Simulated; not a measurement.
# Os(0001) with 2 layers of random Os-W, 2x2: scattering by chemical disorder

Wanted: resistance against the alloy's length, first Os(0001) with 2 layers of random Os-W, 2x2.

Calculated with an electronic-structure code; plane-wave DFT, PBE, PAW files; ballistic transport by layer matching (Landauer), zero bias; PAW set soft_1.

## Step 1: Set-up

The cell holds 48 atoms: 42 Os and 6 W. Cell: a = 5.468 Å, b = 5.468 Å, c = 25.918 Å, α = 90.0°, β = 90.0°, γ = 120.0°. It derives from Os. Regions: lead, 40 atoms (40 Os); scattering region, 8 atoms (6 W and 2 Os). The structure is stacked along c, and the current runs across the ab planes.

## Step 2: With 2 alloy layers

In 2 layers a share of 0.75 of the sites is given to W at random. The layers about the cell's end stay perfect and serve as the lead. Energies from -0.05 to 0.05 eV in steps of 0.05 eV are too few for the program's thermal sum, so it prints no conductance; for a metal the transmission near the Fermi level serves, at a fraction of the cost.

Contents of input.yaml:

```yaml
crystal:
  lattice:
    - [5.4682, 0.0, 0.0]
    - [-2.7341, 4.735600113, 0.0]
    - [0.0, 0.0, 25.9182]
  atoms:
    - { symbol: Os, position: [0.1666666667, 0.3333333333, 0.0416666667] }
    - { symbol: Os, position: [0.1666666667, 0.8333333333, 0.0416666667] }
    - { symbol: Os, position: [0.6666666667, 0.3333333333, 0.0416666667] }
    - { symbol: Os, position: [0.6666666667, 0.8333333333, 0.0416666667] }
    - { symbol: Os, position: [0.3333333333, 0.1666666667, 0.125] }
    - { symbol: Os, position: [0.3333333333, 0.6666666667, 0.125] }
    - { symbol: Os, position: [0.8333333333, 0.1666666667, 0.125] }
    - { symbol: Os, position: [0.8333333333, 0.6666666667, 0.125] }
    - { symbol: Os, position: [0.1666666667, 0.3333333333, 0.2083333333] }
    - { symbol: Os, position: [0.1666666667, 0.8333333333, 0.2083333333] }
    - { symbol: Os, position: [0.6666666667, 0.3333333333, 0.2083333333] }
    - { symbol: Os, position: [0.6666666667, 0.8333333333, 0.2083333333] }
    - { symbol: Os, position: [0.3333333333, 0.1666666667, 0.2916666667] }
    - { symbol: Os, position: [0.3333333333, 0.6666666667, 0.2916666667] }
    - { symbol: Os, position: [0.8333333333, 0.1666666667, 0.2916666667] }
    - { symbol: Os, position: [0.8333333333, 0.6666666667, 0.2916666667] }
    - { symbol: Os, position: [0.1666666667, 0.3333333333, 0.375] }
    - { symbol: Os, position: [0.1666666667, 0.8333333333, 0.375] }
    - { symbol: Os, position: [0.6666666667, 0.3333333333, 0.375] }
    - { symbol: Os, position: [0.6666666667, 0.8333333333, 0.375] }
    - { symbol: W, position: [0.3333333333, 0.1666666667, 0.4583333333] }
    - { symbol: Os, position: [0.3333333333, 0.6666666667, 0.4583333333] }
    - { symbol: W, position: [0.8333333333, 0.1666666667, 0.4583333333] }
    - { symbol: W, position: [0.8333333333, 0.6666666667, 0.4583333333] }
    - { symbol: Os, position: [0.1666666667, 0.3333333333, 0.5416666667] }
    - { symbol: W, position: [0.1666666667, 0.8333333333, 0.5416666667] }
    - { symbol: W, position: [0.6666666667, 0.3333333333, 0.5416666667] }
    - { symbol: W, position: [0.6666666667, 0.8333333333, 0.5416666667] }
    - { symbol: Os, position: [0.3333333333, 0.1666666667, 0.625] }
    - { symbol: Os, position: [0.3333333333, 0.6666666667, 0.625] }
    - { symbol: Os, position: [0.8333333333, 0.1666666667, 0.625] }
    - { symbol: Os, position: [0.8333333333, 0.6666666667, 0.625] }
    - { symbol: Os, position: [0.1666666667, 0.3333333333, 0.7083333333] }
    - { symbol: Os, position: [0.1666666667, 0.8333333333, 0.7083333333] }
    - { symbol: Os, position: [0.6666666667, 0.3333333333, 0.7083333333] }
    - { symbol: Os, position: [0.6666666667, 0.8333333333, 0.7083333333] }
    - { symbol: Os, position: [0.3333333333, 0.1666666667, 0.7916666667] }
    - { symbol: Os, position: [0.3333333333, 0.6666666667, 0.7916666667] }
    - { symbol: Os, position: [0.8333333333, 0.1666666667, 0.7916666667] }
    - { symbol: Os, position: [0.8333333333, 0.6666666667, 0.7916666667] }
    - { symbol: Os, position: [0.1666666667, 0.3333333333, 0.875] }
    - { symbol: Os, position: [0.1666666667, 0.8333333333, 0.875] }
    - { symbol: Os, position: [0.6666666667, 0.3333333333, 0.875] }
    - { symbol: Os, position: [0.6666666667, 0.8333333333, 0.875] }
    - { symbol: Os, position: [0.3333333333, 0.1666666667, 0.9583333333] }
    - { symbol: Os, position: [0.3333333333, 0.6666666667, 0.9583333333] }
    - { symbol: Os, position: [0.8333333333, 0.1666666667, 0.9583333333] }
    - { symbol: Os, position: [0.8333333333, 0.6666666667, 0.9583333333] }
kpoints:
  mp_grid: { grid: [5, 5, 1] }
hamiltonian:
  xc: pbe
  pseudopotentials: { kind: paw, paw: { folder: soft_1 } }
scf:
  occupations: { method: fermi_dirac, width: 0.1 }
output:
  transmission:
    leads: [[0, 8]]
    kmesh: [10, 10]
    e_range: [-0.05, 0.05]
    de: 0.05
  write_potential: true
  write_density: true
  volumetric_format: npy
```

Run with:

```console
> dft run input.yaml --threads 4 --pin off --max-ram 15360MiB --backend cpu --events-out ev --progress --plain --runs-dir out
```

Numbers of over 12 decimals in the logs are rounded to 6 here.

What it wrote:

```text
Engine: dft, aarch64-unknown-linux-gnu
Pseudopotentials: kind: paw
Pseudopotential: Os, paw, valence charge 16, recommended cutoff 420 eV (normal), soft_1/Os.paw
Pseudopotential: W, paw, valence charge 14, recommended cutoff 420 eV (normal), soft_1/W.paw
Functional definition: PBE
  parameter kappa = 0.804
  parameter beta = 0.066725
  exchange = pbe_x(kappa = kappa, mu = beta*pi^2/3)
  correlation = pbe_c(beta = beta)
Crystal: 48 atoms, lattice volume = 671.157 Å³
Basis set: ecut = 420 eV, 13017 PW (Γ)
Bands: 454, of which v1, the nominal top of the filled ones, is band 378 counted from 1 (377 counted from 0)
Symmetry: 4 space group operations
Space group: C2/m (ITA 12), of the structure as read, at distance tolerance 8.8e-5 Å
k-points: 9 of 25
Non-local potential: Os, projectors of the file, l = 0: 3, l = 1: 2, l = 2: 2, l = 3: 1
Non-local potential: W, projectors of the file, l = 0: 3, l = 1: 2, l = 2: 2, l = 3: 1
PAW form: soft (Blöchl's): semilocal exchange-correlation on the pseudo side does not see the compensation charge
PAW one-centre angular grid: Os, 590 points (default); XC on 64 Gauss nodes
PAW one-centre angular grid: W, 590 points (default); XC on 64 Gauss nodes
Initial density: superposition of atomic densities (chi_scale 0.1, normalization cell, long waves of neutral atoms (reshape's long-wave potential 3.89 eV rms, cloud 3.06 Å wide))
Initial wavefunctions: pseudopotential atomic-orbital guess
Functional: x = pbe(κ = 0.804, μ = 0.219515), c = pbe(β = 0.066725)
SCF iter   1: F=—  HF=-540529.201361 eV  |F-HF|=—  |Δ(HF+E_count)|=         —  Δρ=6.32e-2  dr2=1.76e2  ethr=3.10e-3  ⟨swp⟩=5.0  Hψ=12939  notcnv=0  defer=28
preconditioner: auto → Kerker (q_TF=auto, 2.783 Å⁻¹)  [metal: Δε(μ)=0.000 eV  Ē_g=6.226 eV  σ=0.100 eV  W_gap=0.00  n_scr=268 (ndim 8)  ℏωp=27.6 eV  f_vac=0.000  D(μ)=31.72/eV (n_scr^D=306)]
SCF iter   2: F=—  HF=-540523.089627 eV  |F-HF|=—  |Δ(HF+E_count)|=    6.11e0  Δρ=3.53e-2  dr2=6.85e1  ethr=3.10e-3  ⟨swp⟩=2.0  Hψ=5161  notcnv=0  defer=106
SCF iter   3: F=—  HF=-540520.799467 eV  |F-HF|=—  |Δ(HF+E_count)|=    2.29e0  Δρ=4.17e-3  dr2=8.89e-1  ethr=3.10e-3  ⟨swp⟩=3.0  Hψ=6385  notcnv=0  defer=106
SCF iter   4: F=—  HF=-540520.759584 eV  |F-HF|=—  |Δ(HF+E_count)|=   3.99e-2  Δρ=9.71e-4  dr2=4.92e-1  ethr=1.18e-4  ⟨swp⟩=1.4  Hψ=4726  notcnv=0  defer=87
SCF iter   5: F=—  HF=-540520.755090 eV  |F-HF|=—  |Δ(HF+E_count)|=   4.49e-3  Δρ=5.24e-4  dr2=1.62e-2  ethr=6.51e-5  ⟨swp⟩=1.0  Hψ=3999  notcnv=0  defer=87
SCF iter   6: F=—  HF=-540520.754799 eV  |F-HF|=—  |Δ(HF+E_count)|=   2.91e-4  Δρ=9.28e-5  dr2=1.45e-3  ethr=2.15e-6  ⟨swp⟩=1.0  Hψ=3999  notcnv=0  defer=87
SCF iter   7: F=—  HF=-540520.754771 eV  |F-HF|=—  |Δ(HF+E_count)|=   2.81e-5  Δρ=1.85e-5  dr2=8.57e-6  ethr=1.91e-7  ⟨swp⟩=1.0  Hψ=3999  notcnv=0  defer=87
SCF iter   8: F=—  HF=-540520.755676 eV  |F-HF|=—  |Δ(HF+E_count)|=   9.06e-4  Δρ=4.22e-6  dr2=7.85e-7  ethr=1.13e-9  ⟨swp⟩=2.0  Hψ=5566  notcnv=0  defer=87
SCF iter   9: F=-540520.755676 eV  HF=-540520.755676 eV  |F-HF|=6.58e-8  |Δ(HF+E_count)|=   4.00e-8  Δρ=9.13e-7  dr2=6.87e-8  ethr=1.32e-11  ⟨swp⟩=7.2  Hψ=8783  notcnv=0
SCF 1 converged in 9 iterations: F = -540520.755676 eV  dr2 = 6.87e-8
  greatest PAW one-centre occupation: 1.000 electrons in one spin orbital (limit 2), on the Os atom at site 24 (counted from 0), in its partial waves of l = 0
transmission: 152 of 1488 steps passed
transmission: 299 of 1488 steps passed
[...]
transmission: 1488 of 1488 steps passed
SCF converged after 9 iterations
Free energy (F): -540520.755676 eV
Harris-Foulkes:  -540520.755676 eV  (|F-HF|=6.58e-8)
Internal energy: -540519.526185 eV  (E = F + TS)
E sigma→0 (E₀):  -540520.140931 eV
Entropy (-TS):   -1.229491 eV (-25.614 meV/atom)
Fermi energy:    25.928418 eV
--- Per-component energies (eV) ---
  E_band       = -2954.781003
  E_kinetic    = 23264.818166
  E_local      = -42621.281028  (includes V_loc(G=0)·N_el)
  E_nonlocal   = 8087.588147
  E_hartree    = 15775.704818
  E_xc         = -11456.313953
  E_vxc        = -11766.845839  (∫ρ·V_xc dr)
  E_paw        = -431453.868961  (= ΣΔE_a)
  E_vpaw       = -11470.484761  (= ΣTr[D̂ρ^β])
  E_aug_tail   = 0.019285  (compensation charges beyond the density's cutoff)
  E_ewald      = -102116.192659
  E_smearing   = -1.229491  (= −TS)
  E_closure    = 0.000000  (closes the sum)
  Σ components = -540520.755676   (vs F -540520.755676, Δ=0.00e0)
--- Band table (eV; the first three rows and the last of 9) ---
  k-point 0: bands = [... 374 lower, 26.5690, 26.5807, 26.5894, 26.6791, 26.7207, 26.8689, 26.8823, 26.9182, ... 72 higher]
  k-point 1: bands = [... 374 lower, 26.0036, 26.0348, 26.1276, 26.1438, 26.2783, 26.3758, 26.4054, 26.4298, ... 72 higher]
  k-point 2: bands = [... 374 lower, 25.5718, 25.5954, 25.7386, 25.8399, 25.8503, 25.8527, 25.8808, 25.9109, ... 72 higher]
  k-point 8: bands = [... 374 lower, 25.7846, 25.8085, 25.8121, 25.8695, 25.9133, 26.0542, 26.0769, 26.1127, ... 72 higher]
--- Transmission ---
  basis      : 223 plane waves across, 48 finite elements along
  points     : 31, standing for a mesh of 10 x 10
  energies   : 3 from -0.050000 to 0.050000 eV about the Fermi level, 0.050000 eV apart; the leads are filled to 0.000000 eV, and channels, transmission and decay are at 0.000000 eV
  crystal 0  : Os8, at the sites [0, 8], period 4.3197 Å, over 21.60 Å; its Hamiltonian steps by up to 40.1 meV: too much for a lead, lay more layers or, if its atoms are ordered, name the step of that order
    offset         : up to 0.0000 Å between an atom of the period and one for which it stands
    channels       : 4.550000e0 a spin
    conductance    : none, the energies end too early or step too widely for 300 K: set another output.transmission.e_range or a lower de, or, where they end at an eighth of basis.ecutwfc, a higher one
  junction   : crystal 0 to crystal 0, 0.70 to 22.30 Å
    transmission   : 2.808507e0 a spin
    conductance    : none, the energies end too early or step too widely for 300 K: set another output.transmission.e_range or a lower de, or, where they end at an eighth of basis.ecutwfc, a higher one
```

It took 5.9 min on 4 threads of Arm Neoverse V1, shared host; peak memory 5.9 GiB; 21 min of CPU time.

The column dr2 measures how far the density is from self-consistency, as an energy; F and HF (Harris–Foulkes) agree once it is small.

Numbers from this step:

| Item | Value |
| --- | --- |
| free energy | -540520.7557 eV |
| energy at zero smearing | -540520.1409 eV |
| Fermi energy | 25.93 eV |
| cell area | 25.90 Å² |
| transmission per spin nearest the Fermi level | 2.809 |
| open channels per spin nearest the Fermi level | 4.55 |
| step of the lead's potential | 40.1 meV |

Per spin. Transmission, zone mean against energy, zero at the Fermi level:

```
energy (eV)  transmission, zone mean
    -0.0500                     2.71
     0.0000                     2.81
     0.0500                     2.85
```

Per spin. Open channels, zone mean, lead against energy, zero at the Fermi level:

```
energy (eV)  open channels, zone mean, lead
    -0.0500                             4.5
     0.0000                            4.55
     0.0500                            4.55
```

Transmission over k1 and k2. At 0.0000 eV from the Fermi level.

Values, 10 rows by 10 columns:
```
1.66 2.67 3.66 3.54 3.90 3.02 1.86 1.47 1.11 1.22
1.60 2.95 3.83 3.53 3.42 4.45 3.90 2.00 1.11 1.02
1.60 2.63 3.00 3.41 2.45 3.46 3.42 3.54 1.94 1.22
1.66 2.95 3.00 2.62 5.01 5.22 2.45 3.53 3.66 1.77
2.08 2.67 3.83 3.41 5.01 8.29 5.01 3.41 3.83 2.67
1.66 1.77 3.66 3.53 2.45 5.22 5.01 2.62 3.00 2.95
1.60 1.22 1.94 3.54 3.42 3.46 2.45 3.41 3.00 2.63
1.60 1.02 1.11 2.00 3.90 4.45 3.42 3.53 3.83 2.95
1.66 1.22 1.11 1.47 1.86 3.02 3.90 3.54 3.66 2.67
2.08 1.77 1.94 2.00 1.86 2.44 1.86 2.00 1.94 1.77
```
Columns: k1 (b1) from -0.5 to 0.4; rows upwards: k2 (b2) from -0.5 to 0.4.

Open channels over k1 and k2. At 0.0000 eV from the Fermi level.

Values, 10 rows by 10 columns:
```
 4.0  5.0  5.0  5.0  5.0  5.0  4.0  3.0  2.0  3.0
 3.0  5.0  5.0  5.0  5.0  5.0  5.0  3.0  2.0  2.0
 3.0  5.0  5.0  5.0  5.0  5.0  5.0  5.0  3.0  3.0
 4.0  5.0  5.0  5.0  7.0  7.0  5.0  5.0  5.0  4.0
 6.0  5.0  5.0  5.0  7.0 11.0  7.0  5.0  5.0  5.0
 4.0  4.0  5.0  5.0  5.0  7.0  7.0  5.0  5.0  5.0
 3.0  3.0  3.0  5.0  5.0  5.0  5.0  5.0  5.0  5.0
 3.0  2.0  2.0  3.0  5.0  5.0  5.0  5.0  5.0  5.0
 4.0  3.0  2.0  3.0  4.0  5.0  5.0  5.0  5.0  5.0
 6.0  4.0  3.0  3.0  4.0  6.0  4.0  3.0  3.0  4.0
```
Columns: k1 (b1) from -0.5 to 0.4; rows upwards: k2 (b2) from -0.5 to 0.4.

Over the solved energies the transmission per spin lies between 2.71 and 2.85, out of 4.53 channels of the lead on average (up to 4.55). The log calls the step of a lead's potential too much.

## Step 3: With 6 alloy layers

In 6 layers a share of 0.75 of the sites is given to W at random. A fresh draw is used; the growth of the resistance with length is what counts.

System of this step: Os(0001) with 6 layers of random Os-W, 2x2. The cell holds 64 atoms: 46 Os and 18 W. Cell: a = 5.468 Å, b = 5.468 Å, c = 34.558 Å, α = 90.0°, β = 90.0°, γ = 120.0°. It derives from Os. Regions: lead, 40 atoms (40 Os); scattering region, 24 atoms (6 Os and 18 W). The structure is stacked along c, and the current runs across the ab planes.

Contents of input.yaml:

```yaml
crystal:
  lattice:
    - [5.4682, 0.0, 0.0]
    - [-2.7341, 4.735600113, 0.0]
    - [0.0, 0.0, 34.5576]
  atoms:
    - { symbol: Os, position: [0.1666666667, 0.3333333333, 0.03125] }
    - { symbol: Os, position: [0.1666666667, 0.8333333333, 0.03125] }
    - { symbol: Os, position: [0.6666666667, 0.3333333333, 0.03125] }
    - { symbol: Os, position: [0.6666666667, 0.8333333333, 0.03125] }
    - { symbol: Os, position: [0.3333333333, 0.1666666667, 0.09375] }
    - { symbol: Os, position: [0.3333333333, 0.6666666667, 0.09375] }
    - { symbol: Os, position: [0.8333333333, 0.1666666667, 0.09375] }
    - { symbol: Os, position: [0.8333333333, 0.6666666667, 0.09375] }
    - { symbol: Os, position: [0.1666666667, 0.3333333333, 0.15625] }
    - { symbol: Os, position: [0.1666666667, 0.8333333333, 0.15625] }
    - { symbol: Os, position: [0.6666666667, 0.3333333333, 0.15625] }
    - { symbol: Os, position: [0.6666666667, 0.8333333333, 0.15625] }
    - { symbol: Os, position: [0.3333333333, 0.1666666667, 0.21875] }
    - { symbol: Os, position: [0.3333333333, 0.6666666667, 0.21875] }
    - { symbol: Os, position: [0.8333333333, 0.1666666667, 0.21875] }
    - { symbol: Os, position: [0.8333333333, 0.6666666667, 0.21875] }
    - { symbol: Os, position: [0.1666666667, 0.3333333333, 0.28125] }
    - { symbol: Os, position: [0.1666666667, 0.8333333333, 0.28125] }
    - { symbol: Os, position: [0.6666666667, 0.3333333333, 0.28125] }
    - { symbol: Os, position: [0.6666666667, 0.8333333333, 0.28125] }
    - { symbol: Os, position: [0.3333333333, 0.1666666667, 0.34375] }
    - { symbol: W, position: [0.3333333333, 0.6666666667, 0.34375] }
    - { symbol: W, position: [0.8333333333, 0.1666666667, 0.34375] }
    - { symbol: Os, position: [0.8333333333, 0.6666666667, 0.34375] }
    - { symbol: W, position: [0.1666666667, 0.3333333333, 0.40625] }
    - { symbol: Os, position: [0.1666666667, 0.8333333333, 0.40625] }
    - { symbol: W, position: [0.6666666667, 0.3333333333, 0.40625] }
    - { symbol: W, position: [0.6666666667, 0.8333333333, 0.40625] }
    - { symbol: W, position: [0.3333333333, 0.1666666667, 0.46875] }
    - { symbol: W, position: [0.3333333333, 0.6666666667, 0.46875] }
    - { symbol: Os, position: [0.8333333333, 0.1666666667, 0.46875] }
    - { symbol: W, position: [0.8333333333, 0.6666666667, 0.46875] }
    - { symbol: W, position: [0.1666666667, 0.3333333333, 0.53125] }
    - { symbol: W, position: [0.1666666667, 0.8333333333, 0.53125] }
    - { symbol: W, position: [0.6666666667, 0.3333333333, 0.53125] }
    - { symbol: W, position: [0.6666666667, 0.8333333333, 0.53125] }
    - { symbol: W, position: [0.3333333333, 0.1666666667, 0.59375] }
    - { symbol: Os, position: [0.3333333333, 0.6666666667, 0.59375] }
    - { symbol: W, position: [0.8333333333, 0.1666666667, 0.59375] }
    - { symbol: Os, position: [0.8333333333, 0.6666666667, 0.59375] }
    - { symbol: W, position: [0.1666666667, 0.3333333333, 0.65625] }
    - { symbol: W, position: [0.1666666667, 0.8333333333, 0.65625] }
    - { symbol: W, position: [0.6666666667, 0.3333333333, 0.65625] }
    - { symbol: W, position: [0.6666666667, 0.8333333333, 0.65625] }
    - { symbol: Os, position: [0.3333333333, 0.1666666667, 0.71875] }
    - { symbol: Os, position: [0.3333333333, 0.6666666667, 0.71875] }
    - { symbol: Os, position: [0.8333333333, 0.1666666667, 0.71875] }
    - { symbol: Os, position: [0.8333333333, 0.6666666667, 0.71875] }
    - { symbol: Os, position: [0.1666666667, 0.3333333333, 0.78125] }
    - { symbol: Os, position: [0.1666666667, 0.8333333333, 0.78125] }
    - { symbol: Os, position: [0.6666666667, 0.3333333333, 0.78125] }
    - { symbol: Os, position: [0.6666666667, 0.8333333333, 0.78125] }
    - { symbol: Os, position: [0.3333333333, 0.1666666667, 0.84375] }
    - { symbol: Os, position: [0.3333333333, 0.6666666667, 0.84375] }
    - { symbol: Os, position: [0.8333333333, 0.1666666667, 0.84375] }
    - { symbol: Os, position: [0.8333333333, 0.6666666667, 0.84375] }
    - { symbol: Os, position: [0.1666666667, 0.3333333333, 0.90625] }
    - { symbol: Os, position: [0.1666666667, 0.8333333333, 0.90625] }
    - { symbol: Os, position: [0.6666666667, 0.3333333333, 0.90625] }
    - { symbol: Os, position: [0.6666666667, 0.8333333333, 0.90625] }
    - { symbol: Os, position: [0.3333333333, 0.1666666667, 0.96875] }
    - { symbol: Os, position: [0.3333333333, 0.6666666667, 0.96875] }
    - { symbol: Os, position: [0.8333333333, 0.1666666667, 0.96875] }
    - { symbol: Os, position: [0.8333333333, 0.6666666667, 0.96875] }
kpoints:
  mp_grid: { grid: [5, 5, 1] }
hamiltonian:
  xc: pbe
  pseudopotentials: { kind: paw, paw: { folder: soft_1 } }
scf:
  occupations: { method: fermi_dirac, width: 0.1 }
output:
  transmission:
    leads: [[0, 8]]
    kmesh: [10, 10]
    e_range: [-0.05, 0.05]
    de: 0.05
  write_potential: true
  write_density: true
  volumetric_format: npy
```

What it wrote:

```text
[...]
Crystal: 64 atoms, lattice volume = 894.876 Å³
Basis set: ecut = 420 eV, 17377 PW (Γ)
Bands: 593, of which v1, the nominal top of the filled ones, is band 494 counted from 1 (493 counted from 0)
Symmetry: 1 space group operations
[...]
k-points: 13 of 25 (time reversal used)
[...]
SCF iter   1: F=—  HF=-710702.192215 eV  |F-HF|=—  |Δ(HF+E_count)|=         —  Δρ=7.00e-2  dr2=1.61e3  ethr=3.10e-3  ⟨swp⟩=5.0  Hψ=24135  notcnv=0  defer=57
[...]
SCF iter  10: F=-710686.443411 eV  HF=-710686.443411 eV  |F-HF|=2.53e-8  |Δ(HF+E_count)|=   3.96e-8  Δρ=4.97e-7  dr2=2.70e-8  ethr=1.01e-11  ⟨swp⟩=7.5  Hψ=20869  notcnv=0
SCF 1 converged in 10 iterations: F = -710686.443411 eV  dr2 = 2.70e-8
[...]
transmission: 324 of 3224 steps passed
transmission: 646 of 3224 steps passed
[...]
transmission: 3224 of 3224 steps passed
SCF converged after 10 iterations
Free energy (F): -710686.443411 eV
[...]
Internal energy: -710684.785220 eV  (E = F + TS)
E sigma→0 (E₀):  -710685.614316 eV
Entropy (-TS):   -1.658191 eV (-25.909 meV/atom)
Fermi energy:    25.776810 eV
[...]
--- Band table (eV; the first three rows and the last of 13) ---
  k-point 0: bands = [... 490 lower, 26.3738, 26.4023, 26.4218, 26.4664, 26.5151, 26.5445, 26.5566, 26.5638, ... 95 higher]
  k-point 1: bands = [... 490 lower, 25.9125, 25.9431, 25.9579, 25.9750, 26.0589, 26.0681, 26.1986, 26.2103, ... 95 higher]
  k-point 2: bands = [... 490 lower, 25.5172, 25.5642, 25.5730, 25.5891, 25.6248, 25.6861, 25.6986, 25.7294, ... 95 higher]
  k-point 12: bands = [... 490 lower, 25.5287, 25.5764, 25.6089, 25.7058, 25.7928, 25.8029, 25.8595, 25.8791, ... 95 higher]
--- Transmission ---
  basis      : 223 plane waves across, 62 finite elements along
  points     : 52, standing for a mesh of 10 x 10
[...]
channels       : 4.550000e0 a spin
[...]
junction   : crystal 0 to crystal 0, 0.70 to 30.94 Å
    transmission   : 1.811939e0 a spin
[...]
```

Run time: 21 min. Hardware: 4 threads; peak memory 10 GiB; 80 min of CPU time.

Numbers from this step:

* free energy: -710686.4434 eV
* energy at zero smearing: -710685.6143 eV
* Fermi energy: 25.78 eV
* transmission per spin nearest the Fermi level: 1.812
* step of the lead's potential: 48.7 meV

Per spin. Table of transmission, zone mean by energy, zero at the Fermi level:

```
energy (eV)  transmission, zone mean
    -0.0500                     1.81
     0.0000                     1.81
     0.0500                     1.73
```

Over the solved energies the transmission per spin lies between 1.73 and 1.81, out of 4.53 channels of the lead on average (up to 4.55). The log calls the step of a lead's potential too much.

[end of part 1 of 2]

[Logs are printed without paths, hosts, clocks, repeated set-up lines and the standing remarks that a program may print on its own settings, such as how far it seeks lower states.]

[Hosts, paths, dates, database ids (printed as entryN), source tags and the programs' standing remarks are cut or masked in the printed files.]
